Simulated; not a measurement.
## ZnBr2 (model cell, started as fluorite): from the cell to its phonons

Aim: the phonons of ZnBr2 (model cell, started as fluorite) at a cell relaxed beforehand at this level. After the zone centre comes a 4×4×4 q mesh on a 12×12×12 k mesh.

Program: an electronic-structure code. Level of theory: DFT PBE, scalar-relativistic, plane waves, PAW. Results are calculated unless marked as measured.

The structure was built from a prototype and need not be the compound's stable phase.

### 1. Starting point

It takes space group Fm-3m (No. 225, cubic). Conventional cell: a = 6.759 Å, b = 6.759 Å, c = 6.759 Å, α = 90.00°, β = 90.00°, γ = 90.00°. Nearest to Zn lie 8 Br at 2.93 Å. Nearest to Br lie 4 Zn at 2.93 Å. Farther neighbours and most contacts between anions are not listed.

Structure file:

```cif
data_structure
_symmetry_space_group_name_H-M 'P 1'
_symmetry_Int_Tables_number 1
_cell_length_a 4.7795
_cell_length_b 4.7795
_cell_length_c 4.7795
_cell_angle_alpha 60.000
_cell_angle_beta 60.000
_cell_angle_gamma 60.000
_cell_volume 77.20
loop_
_atom_site_label
_atom_site_type_symbol
_atom_site_fract_x
_atom_site_fract_y
_atom_site_fract_z
_atom_site_occupancy
Zn1 Zn 0.00000 0.00000 0.00000 1
Br2 Br 0.25000 0.25000 0.25000 1
Br3 Br 0.75000 0.75000 0.75000 1
```

### 2. Linear response at the zone centre

The cell comes from relaxations at this level that are not shown. The zone centre comes first: it holds the modes that light can see, as far as symmetry allows. No field response is asked, since the mesh shows no gap.

input.yaml reads:

```yaml
crystal:
  lattice:
    - [0.0, 3.3795944812, 3.3795944812]
    - [3.3795944812, 0.0, 3.3795944812]
    - [3.3795944812, 3.3795944812, 0.0]
  atoms:
    - { symbol: Zn, position: [0.0, 0.0, 0.0] }
    - { symbol: Br, position: [0.25, 0.25, 0.25] }
    - { symbol: Br, position: [0.75, 0.75, 0.75] }
kpoints:
  mp_grid: { grid: [12, 12, 12] }
hamiltonian:
  xc: pbe
scf:
  occupations: { method: methfessel_paxton, width: 0.15 }
output:
  eigenvalues: true
phonons:
  method: dfpt
```

Launch:

```bash
> dft run input.yaml --threads 4 --pin off --max-ram 7168MiB --backend cpu --events-out ev --progress --plain --runs-dir out
```

Numbers of over 12 decimals in the logs are rounded to 6 here.

Log:

```text
zone centre: on kpoints.mp_grid the ground state, and the responses unless they are solved on pairs of k-points, stand on 163 of the mesh's 1728 k-points, reduced under 8 symmetry operations, with k and −k counted as one. Each operation leaves every solved displacement unchanged or reverses it
Engine: dft, aarch64-unknown-linux-gnu
Pseudopotentials: kind: paw
Pseudopotential: Zn, paw, valence charge 12, recommended cutoff 420 eV (normal), Zn.paw
Pseudopotential: Br, paw, valence charge 7, recommended cutoff 420 eV (normal), Br.paw
Functional definition: PBE
  parameter kappa = 0.804
  parameter beta = 0.066725
  exchange = pbe_x(kappa = kappa, mu = beta*pi^2/3)
  correlation = pbe_c(beta = beta)
Crystal: 3 atoms, lattice volume = 77.201 Å³
Basis set: ecut = 420 eV, 1459 PW (Γ), exchange–correlation on 64×64×64 points (8 copies of the dense FFT grid, shifted against one another)
Bands: 17, of which v1, the nominal top of the filled ones, is band 13 counted from 1 (12 counted from 0)
Symmetry: 48 space group operations
k-points: 163 of 1728 (irreducible under 8 space group operations, time reversal used)
Non-local potential: Zn, projectors of the file, l = 0: 2, l = 1: 2, l = 2: 3, l = 3: 1
Non-local potential: Br, projectors of the file, l = 0: 2, l = 1: 2, l = 2: 2
PAW form: soft (Blöchl's): semilocal exchange-correlation on the pseudo side does not see the compensation charge
PAW one-centre angular grid: Zn, 590 points (default); XC on 64 Gauss nodes
PAW one-centre angular grid: Br, 110 points (default); XC on 64 Gauss nodes
Initial density: superposition of atomic densities (neutral atoms: chi_scale 0, normalization atom), corrected by the library's trained network
Initial wavefunctions: pseudopotential atomic-orbital guess
Functional: x = pbe(κ = 0.804, μ = 0.219515), c = pbe(β = 0.066725)
SCF iter   1: F=—  HF=-8886.328439 eV  |F-HF|=—  |Δ(HF+E_count)|=         —  Δρ=2.68e-3  dr2=4.49e-3  ethr=1.77e-3  ⟨swp⟩=5.7  Hψ=14422  notcnv=0
preconditioner: auto → none  [insulator: Δε(μ)=0.154 eV  Ē_g=10.843 eV  σ=0.150 eV  W_gap=0.64  n_scr=14 (ndim 8)  ℏωp=21.5 eV  f_vac=0.061  D(μ)=0.24/eV (n_scr^D=0)  ε∞_Penn≈4.9]
SCF iter   2: F=—  HF=-8886.327165 eV  |F-HF|=—  |Δ(HF+E_count)|=   1.27e-3  S|Δr|=    0.00e0  Δρ=5.93e-4  dr2=3.73e-4  ethr=1.73e-5  ⟨swp⟩=2.2  Hψ=6389  notcnv=0
SCF iter   3: F=—  HF=-8886.327062 eV  |F-HF|=—  |Δ(HF+E_count)|=   1.03e-4  S|Δr|=    0.00e0  Δρ=2.77e-4  dr2=5.18e-5  ethr=1.43e-6  ⟨swp⟩=2.6  Hψ=5311  notcnv=0
SCF iter   4: F=—  HF=-8886.327136 eV  |F-HF|=—  |Δ(HF+E_count)|=   7.38e-5  S|Δr|=    0.00e0  Δρ=1.67e-4  dr2=3.39e-5  ethr=1.99e-7  ⟨swp⟩=2.0  Hψ=4592  notcnv=0
SCF iter   5: F=—  HF=-8886.327125 eV  |F-HF|=—  |Δ(HF+E_count)|=   1.13e-5  S|Δr|=    0.00e0  Δρ=5.24e-5  dr2=2.42e-6  ethr=1.30e-7  ⟨swp⟩=2.7  Hψ=4502  notcnv=0
SCF iter   6: F=—  HF=-8886.327126 eV  |F-HF|=—  |Δ(HF+E_count)|=   1.31e-6  S|Δr|=    0.00e0  Δρ=1.20e-5  dr2=2.14e-7  ethr=9.32e-9  ⟨swp⟩=2.3  Hψ=4786  notcnv=0
SCF iter   7: F=—  HF=-8886.327126 eV  |F-HF|=—  |Δ(HF+E_count)|=   1.06e-8  S|Δr|=    0.00e0  Δρ=6.87e-6  dr2=6.00e-8  ethr=8.22e-10  ⟨swp⟩=2.7  Hψ=4318  notcnv=0
SCF iter   8: F=—  HF=-8886.327126 eV  |F-HF|=—  |Δ(HF+E_count)|=   1.56e-8  S|Δr|=    0.00e0  Δρ=1.20e-6  dr2=1.70e-9  ethr=2.31e-10  ⟨swp⟩=2.8  Hψ=4877  notcnv=0
SCF iter   9: F=—  HF=-8886.327126 eV  |F-HF|=—  |Δ(HF+E_count)|=  5.18e-10  S|Δr|=    0.00e0  Δρ=1.67e-7  dr2=3.31e-11  ethr=6.53e-12  ⟨swp⟩=2.6  Hψ=4945  notcnv=0
SCF iter  10: F=-8886.327126 eV  HF=-8886.327126 eV  |F-HF|=7.28e-12  |Δ(HF+E_count)|=  1.64e-11  S|Δr|=    0.00e0  Δρ=5.19e-9  dr2=2.68e-14  ethr=1.00e-12  ⟨swp⟩=6.4  Hψ=14047  notcnv=0
SCF 1 converged in 10 iterations: F = -8886.327126 eV  dr2 = 2.68e-14
  greatest PAW one-centre occupation: 0.989 electrons in one spin orbital (limit 2), on the Zn atom at site 0 (counted from 0), in its partial waves of l = 2
DFPT response loops at Γ: preconditioner auto → Kerker (q_TF=auto, 2.276 Å⁻¹) (partly filled bands, converged f_vac=0.063); β = 1.00, the filter's whole step (`scf.mixing.beta` (0.50) is not read by the response loops under this deck's `scf.mixing.preconditioner`; to damp them name `kerker` or `kerker_dos`, under which they read `scf.mixing.beta`, and type it under 1.00, their step now; both keys bind the ground state too); Broyden in place of MSR1
SCF converged after 10 iterations
Stability not checked: this state was not tested for a lower state beside it, because cold or Methfessel-Paxton smearing, or corrected tetrahedra, fill the levels in a way that the test cannot read (fill_not_monotonic; see scf.lower_state_search)
Free energy (F): -8886.327126 eV
Harris-Foulkes:  -8886.327126 eV  (|F-HF|=7.28e-12)
Internal energy: -8886.329166 eV  (E = F + TS)
E sigma→0 (E₀):  -8886.327636 eV
Entropy (-TS):   0.002040 eV (0.680 meV/atom)
Fermi energy:    4.538012 eV
Step filling:    the computed levels leave a gap of 0.0000 eV = 0.0 smearing widths at the electron count; against every level under it full and every level over it empty, smearing changes F+E_penalty+E_count by +0.791 meV and its σ→0 estimate by +0.281 meV
--- Per-component energies (eV) ---
  E_band       = -34.614659
  E_kinetic    = 395.634556
  E_local      = -2434.370275  (includes V_loc(G=0)·N_el)
  E_nonlocal   = 760.681983
  E_hartree    = 964.544798
  E_xc         = -662.481503
  E_vxc        = -254.369739  (∫ρ·V_xc dr)
  E_paw        = -6327.698831  (= ΣΔE_a)
  E_vpaw       = -431.280370  (= ΣTr[D̂ρ^β])
  E_aug_tail   = -0.000411  (compensation charges beyond the density's cutoff)
  E_ewald      = -1582.639484
  E_smearing   = 0.002040  (= −TS)
  E_closure    = 0.000000  (closes the sum)
  Σ components = -8886.327126   (vs F -8886.327126, Δ=0.00e0)
--- Band table (eV; the first three rows and the last of 163) ---
  k-point 0: bands = [... 9 lower, 1.8792, 3.4241, 3.4241, 3.4241, 4.0783, 8.7182, 8.7182, 8.7182]
  k-point 1: bands = [... 9 lower, 1.8765, 2.9364, 3.3690, 3.3690, 4.6535, 8.7646, 8.8171, 8.8171]
  k-point 2: bands = [... 9 lower, 1.8730, 2.4386, 3.2188, 3.2188, 5.4155, 8.9890, 9.1043, 9.1043]
  k-point 162: bands = [... 9 lower, 2.0945, 2.0945, 4.3309, 4.3703, 6.2067, 10.3599, 11.0918, 11.0918]
--- Phonons (Γ-DFPT): 2 representative perturbations + reference, on 163 of 1728 k-points (Σ response iterations 7) ---
  k mesh reduced under 8 symmetry operations, with k and −k counted as one. Each operation leaves every solved displacement unchanged or reverses it
  ASR residual: 2.056e-5 → 0.000e0 eV/Å²; symmetrization residual: 9.956e-7 eV/Å²
  ASR residual per site (eV/Å²): 1.01e-5 2.06e-5 2.06e-5
  Γ frequencies (cm⁻¹): -76.51 -76.51 -76.51 0.00 0.00 0.00 112.21 112.21 112.21
  non-analytic LO–TO correction: not included (Born effective charges unavailable; polar crystals: no LO–TO splitting at Γ)
```

Elapsed: 18 s, on 4 threads of Arm Neoverse V2, shared host; peak memory 0.9 GiB.

This step gave:

- volume per atom: 25.73 Å³
- gap on the k-mesh: 0 eV
- sum-rule residual before enforcement: 2.06e-5 eV/Å²
- point group: m-3m
- highest optical mode at the zone centre (no LO-TO term): 112.2 cm⁻¹
- lowest optical zone-centre mode: -76.51 cm⁻¹

Patterns of degenerate modes are one choice out of their space. Modes at Γ, with each element's share of the kinetic energy (negative means imaginary):

| mode | frequency (cm⁻¹) | symmetry | Zn % | Br % |
| --- | --- | --- | --- | --- |
| 1 | -76.5 | T1u | 71 | 29 |
| 2 | -76.5 | T1u | 71 | 29 |
| 3 | -76.5 | T1u | 71 | 29 |
| 4 | 0.0 | acoustic | 29 | 71 |
| 5 | 0.0 | acoustic | 29 | 71 |
| 6 | 0.0 | acoustic | 29 | 71 |
| 7 | 112.2 | T2g | 0 | 100 |
| 8 | 112.2 | T2g | 0 | 100 |
| 9 | 112.2 | T2g | 0 | 100 |

Displacements in mode 3 (-76.5 cm⁻¹), the largest set to 1:
```
Zn1  0.00  0.00  1.00
Br2  0.00  0.00 -0.41
Br3  0.00  0.00 -0.41
```

Displacements in mode 9 (112.2 cm⁻¹), the largest set to 1:
```
Zn1  0.00  0.00  0.00
Br2  1.00  0.75 -0.02
Br3 -1.00 -0.75  0.02
```

Before it was imposed, the acoustic sum rule was missed by 2.1e-5 eV/Å². Small misses are needed for a sound result but don't prove that mesh and cutoff are converged. The lowest optical mode is imaginary, 76.5i cm⁻¹, so the energy falls along it.

(Continued in part 2 of 2.)

[Logs are printed without paths, hosts, clocks, repeated set-up lines and the standing remarks that a program may print on its own settings, such as how far it seeks lower states.]

[Hosts, paths, dates, database ids (printed as entryN), source tags and the programs' standing remarks are cut or masked in the printed files.]
